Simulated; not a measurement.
# Photoemission of amorphous Ge2Sb2Te5, part 2 of 7

Aim: make a small model of amorphous Ge2Sb2Te5 and see how disorder spreads its core levels and valence spectrum. Spin–orbit coupling is left out of the bands throughout.

DFT, PBEsol, plane-wave PAW, scalar-relativistic; PAW set soft_1.

So far: The structure; Relaxation.

### Step 3. Dynamics at 1800 K

A short run with the thermostat set to 1800 K, starting from rest and too brief to equilibrate, lets the random network rearrange; the cutoff and mesh are cut down, since only a plausible structure is wanted.

Input file input.yaml:

```yaml
crystal:
  lattice:
    - [10.4949782549, 0.0, 0.0]
    - [0.0, 10.4949782549, 0.0]
    - [0.0, 0.0, 10.4949782549]
  atoms:
    - { symbol: Ge, position: [0.8401303912, 0.143546738, 0.8143559563] }
    - { symbol: Ge, position: [0.1393357098, 0.5490351991, 0.1669912737] }
    - { symbol: Ge, position: [0.7539763945, 0.848063749, 0.3923238351] }
    - { symbol: Ge, position: [1.0054400764, 0.8502997241, 0.3645559549] }
    - { symbol: Ge, position: [0.6533624428, 0.7700028812, 0.8975045492] }
    - { symbol: Ge, position: [0.5795336181, 0.3603881257, 0.2702370833] }
    - { symbol: Ge, position: [0.6460326783, 0.4815784897, 0.7306293301] }
    - { symbol: Ge, position: [0.0441161956, 0.2609781666, 0.2417773061] }
    - { symbol: Sb, position: [0.2965272239, 0.0983216274, 0.456273419] }
    - { symbol: Sb, position: [0.4234190582, 0.5883625832, 0.4734060955] }
    - { symbol: Sb, position: [0.5707046542, 0.0897635131, 0.2086025126] }
    - { symbol: Sb, position: [0.7826504738, 0.9030827871, 0.707312398] }
    - { symbol: Sb, position: [0.7253763992, 0.6117435722, 0.4961316045] }
    - { symbol: Sb, position: [0.2680685803, 0.7995825012, 0.1272714077] }
    - { symbol: Sb, position: [0.3077284194, 0.3913646334, 0.7640166396] }
    - { symbol: Sb, position: [0.8490477649, 0.815505733, 0.0741050241] }
    - { symbol: Te, position: [0.8112265576, 0.5336089065, 0.0936630686] }
    - { symbol: Te, position: [0.8290806264, 0.4004384978, 0.3393763091] }
    - { symbol: Te, position: [0.2717507508, 0.8245230673, 0.4051667769] }
    - { symbol: Te, position: [0.0711872818, 0.780999627, 0.9052612787] }
    - { symbol: Te, position: [0.3766823913, 0.6562377088, 0.736053481] }
    - { symbol: Te, position: [0.0127249539, 0.0984436952, 0.4466145029] }
    - { symbol: Te, position: [0.5325134568, 0.339458203, 0.923378348] }
    - { symbol: Te, position: [0.0942231476, 0.0942482689, 0.8938259686] }
    - { symbol: Te, position: [0.1296214788, 0.5160475214, 0.4421421131] }
    - { symbol: Te, position: [0.3992304928, 0.5561644927, 0.1324036164] }
    - { symbol: Te, position: [0.3253163311, 0.0571768125, 0.7402378867] }
    - { symbol: Te, position: [1.0040211984, 0.7554349977, 0.6127374965] }
    - { symbol: Te, position: [0.6242094005, 0.046441913, 0.5102587798] }
    - { symbol: Te, position: [0.5840827542, 0.8079526227, 0.2079814424] }
    - { symbol: Te, position: [0.5183148551, 0.3282502708, 0.5293835451] }
    - { symbol: Te, position: [0.0878369204, 0.4703281508, 0.902289826] }
    - { symbol: Te, position: [0.5654713795, 1.0260973939, 0.911411045] }
    - { symbol: Te, position: [0.3029453758, 0.1401037421, 0.1659465549] }
    - { symbol: Te, position: [0.8572215495, 0.1304844971, 0.0827486791] }
    - { symbol: Te, position: [0.8628322274, 0.3468263804, 0.6585579156] }
kpoints:
  mp_grid: { grid: [1, 1, 1] }
scf:
  occupations: { method: fermi_dirac, width: 0.1 }
  n_extra_bands: 24
hamiltonian:
  xc: pbesol
  pseudopotentials: { kind: paw, paw: { folder: soft_1 }, xc_functional: pbe }
output:
  forces: true
basis:
  ecutwfc: 320
md:
  timestep: 2.5
  n_steps: 495
  ensemble: nvt_langevin
  temperature: 1800
  seed: 1
```

Run with:

```bash
$ dft run input.yaml --threads 8 --pin off --max-ram 23552MiB --backend cpu --events-out ev --progress --plain --runs-dir out
```

Numbers of over 12 decimals in the logs are rounded to 6 here.

The log of the run:

```text
Warning: md: disabling space-group detection — thermal motion breaks the input geometry's symmetry, so no spatial operation reduces the k-mesh or symmetrises the density; time reversal is kept, so that k and −k are solved as one point where they differ and the mesh holds both, and exact exchange and, on two spinor components, a DFT+U term hold to it where the run has them: on two components no moment then forms, and  [...]
Warning: basis.ecutwfc = 320 eV is below the records' recommended 420 eV, and the density's cutoff is lower with it unless basis.ecutrho_ratio is high enough to keep the records' density cutoff: compare with a run at a higher cutoff
scf.n_extra_bands = 24 over 276 filled bands (N_el = 552.0): the run solves 300 bands
Engine: dft, x86_64-unknown-linux-gnu
Pseudopotentials: kind: paw
Pseudopotential: Ge, paw, valence charge 14, recommended cutoff 420 eV (normal), soft_1/Ge.paw
Pseudopotential: Sb, paw, valence charge 15, recommended cutoff 420 eV (normal), soft_1/Sb.paw
Pseudopotential: Te, paw, valence charge 16, recommended cutoff 420 eV (normal), soft_1/Te.paw
Functional definition: PBEsol
  exchange = pbesol_x
  correlation = pbesol_c
Crystal: 36 atoms, lattice volume = 1155.965 Å³
Basis set: ecut = 320 eV, 15155 PW (Γ), exchange–correlation on 128×128×128 points (8 copies of the dense FFT grid, shifted against one another)
Bands: 300, of which v1, the nominal top of the filled ones, is band 276 counted from 1 (275 counted from 0)
Symmetry: 1 space group operations
k-points: 1
Non-local potential: Ge, projectors of the file, l = 0: 2, l = 1: 2, l = 2: 3, l = 3: 1
Non-local potential: Sb, projectors of the file, l = 0: 2, l = 1: 2, l = 2: 2, l = 3: 1
Non-local potential: Te, projectors of the file, l = 0: 2, l = 1: 2, l = 2: 2, l = 3: 1
PAW form: soft (Blöchl's): semilocal exchange-correlation on the pseudo side does not see the compensation charge
PAW frozen core: Ge, regenerated for the run's functional, and the local potential with it (the file was generated under x = pbe(κ = 0.804, μ = 0.219515), c = pbe(β = 0.066725))
PAW frozen core: Sb, regenerated for the run's functional, and the local potential with it (the file was generated under x = pbe(κ = 0.804, μ = 0.219515), c = pbe(β = 0.066725))
PAW frozen core: Te, regenerated for the run's functional, and the local potential with it (the file was generated under x = pbe(κ = 0.804, μ = 0.219515), c = pbe(β = 0.066725))
PAW one-centre angular grid: Ge, 590 points (default); XC on 64 Gauss nodes
PAW one-centre angular grid: Sb, 590 points (default); XC on 64 Gauss nodes
PAW one-centre angular grid: Te, 590 points (default); XC on 64 Gauss nodes
Initial density: superposition of atomic densities (chi_scale 0.1, normalization cell, long waves kept (reshape's long-wave potential 0.06 eV rms))
Initial wavefunctions: pseudopotential atomic-orbital guess
[...]
SCF iter   1: F=—  HF=-223324.398622 eV  |F-HF|=—  |Δ(HF+E_count)|=         —  Δρ=1.60e-2  dr2=7.72e0  ethr=3.10e-3  ⟨swp⟩=6.0  Hψ=1158  notcnv=0
preconditioner: auto → LDOS  [insulator: Δε(μ)=0.373 eV  Ē_g=6.831 eV  σ=0.100 eV  W_gap=0.73  n_scr=256 (ndim 8)  ℏωp=15.1 eV  f_vac=0.031  D(μ)=6.56/eV (n_scr^D=18)  ε∞_Penn≈5.9  β→1.0]
SCF iter   2: F=—  HF=-223325.373200 eV  |F-HF|=—  |Δ(HF+E_count)|=   9.75e-1  Δρ=1.30e-2  dr2=1.51e1  ethr=1.40e-3  ⟨swp⟩=3.0  Hψ=685  notcnv=0
SCF iter   3: F=—  HF=-223322.975386 eV  |F-HF|=—  |Δ(HF+E_count)|=    2.40e0  Δρ=2.78e-3  dr2=2.88e-1  ethr=1.40e-3  ⟨swp⟩=3.0  Hψ=468  notcnv=0
SCF iter   4: F=—  HF=-223322.941478 eV  |F-HF|=—  |Δ(HF+E_count)|=   3.39e-2  Δρ=9.52e-4  dr2=3.73e-2  ethr=5.21e-5  ⟨swp⟩=2.0  Hψ=583  notcnv=0
SCF iter   5: F=—  HF=-223322.934854 eV  |F-HF|=—  |Δ(HF+E_count)|=   6.62e-3  Δρ=2.81e-4  dr2=2.49e-3  ethr=6.76e-6  ⟨swp⟩=2.0  Hψ=548  notcnv=0
SCF iter   6: F=—  HF=-223322.934605 eV  |F-HF|=—  |Δ(HF+E_count)|=   2.49e-4  Δρ=1.10e-4  dr2=1.88e-4  ethr=4.52e-7  ⟨swp⟩=2.0  Hψ=377  notcnv=0
SCF iter   7: F=—  HF=-223322.934629 eV  |F-HF|=—  |Δ(HF+E_count)|=   2.36e-5  Δρ=4.37e-5  dr2=3.83e-5  ethr=3.40e-8  ⟨swp⟩=2.0  Hψ=396  notcnv=0
SCF iter   8: F=—  HF=-223322.935385 eV  |F-HF|=—  |Δ(HF+E_count)|=   7.57e-4  Δρ=1.31e-5  dr2=3.09e-6  ethr=6.93e-9  ⟨swp⟩=2.0  Hψ=369  notcnv=0
SCF iter   9: F=—  HF=-223322.935386 eV  |F-HF|=—  |Δ(HF+E_count)|=   4.07e-7  Δρ=4.68e-6  dr2=4.21e-7  ethr=5.60e-10  ⟨swp⟩=2.0  Hψ=424  notcnv=0
SCF iter  10: F=—  HF=-223322.935386 eV  |F-HF|=—  |Δ(HF+E_count)|=   4.07e-8  Δρ=1.92e-6  dr2=7.42e-8  ethr=7.63e-11  ⟨swp⟩=2.0  Hψ=432  notcnv=0
SCF iter  11: F=-223322.935386 eV  HF=-223322.935386 eV  |F-HF|=3.84e-9  |Δ(HF+E_count)|=   4.31e-9  Δρ=5.93e-7  dr2=7.65e-9  ethr=6.52e-12  ⟨swp⟩=4.0  Hψ=1020  notcnv=0
SCF 1 converged in 11 iterations: F = -223322.935386 eV  dr2 = 7.65e-9
[... from here on, the SCF cycles and remarks between the steps are left out, and one step in 5 is shown ...]
md step     0: t =     0.00 fs  T =     0.0 K  F+E_penalty+E_count = -223322.93538557 eV  E_kin = 0.000000 eV  (11 SCF iters)
md step     1: t =     2.50 fs  T =    86.5 K  F+E_penalty+E_count = -223322.93541094 eV  E_kin = 0.402459 eV  (5 SCF iters)
md step     4: t =    10.00 fs  T =   312.1 K  F+E_penalty+E_count = -223322.91086830 eV  E_kin = 1.452443 eV  (6 SCF iters)
md step     9: t =    22.50 fs  T =   695.6 K  F+E_penalty+E_count = -223322.71741986 eV  E_kin = 3.236885 eV  (5 SCF iters)
md step    14: t =    35.00 fs  T =   868.3 K  F+E_penalty+E_count = -223322.29306896 eV  E_kin = 4.040522 eV  (5 SCF iters)
md step    19: t =    47.50 fs  T =   976.5 K  F+E_penalty+E_count = -223321.66320518 eV  E_kin = 4.544056 eV  (5 SCF iters)
md step    24: t =    60.00 fs  T =  1050.8 K  F+E_penalty+E_count = -223321.08727032 eV  E_kin = 4.889563 eV  (5 SCF iters)
md step    29: t =    72.50 fs  T =  1213.2 K  F+E_penalty+E_count = -223320.63811726 eV  E_kin = 5.645659 eV  (6 SCF iters)
[...]
md step    79: t =   197.50 fs  T =  1867.6 K  F+E_penalty+E_count = -223317.59424673 eV  E_kin = 8.690680 eV  (5 SCF iters)
md step    84: t =   210.00 fs  T =  1867.6 K  F+E_penalty+E_count = -223317.23728152 eV  E_kin = 8.690697 eV  (5 SCF iters)
md step    89: t =   222.50 fs  T =  1876.8 K  F+E_penalty+E_count = -223316.73567399 eV  E_kin = 8.733469 eV  (5 SCF iters)
md step    92: t =   230.00 fs  T =  1785.3 K  F+E_penalty+E_count = -223316.35381611 eV  E_kin = 8.307803 eV  (6 SCF iters)
[...]
```

The job ended after 19 min (8 threads of AMD EPYC 7B13 (Zen 3), shared host; peak memory 1.3 GiB).

The column dr2 measures how far the density is from self-consistency, as an energy; F and HF (Harris–Foulkes) agree once it is small.

The run was cut off at its time limit.

(Continued in part 3 of 7.)

[Logs are printed without paths, hosts, clocks, repeated set-up lines and the standing remarks that a program may print on its own settings, such as how far it seeks lower states.]

[Hosts, paths, dates, database ids (printed as entryN), source tags and the programs' standing remarks are cut or masked in the printed files.]

[Maps of the electrostatic potential energy from the program leave out the sawtooth potential of an applied field or a dipole correction, so their vacuum need not be flat; work functions include it.]
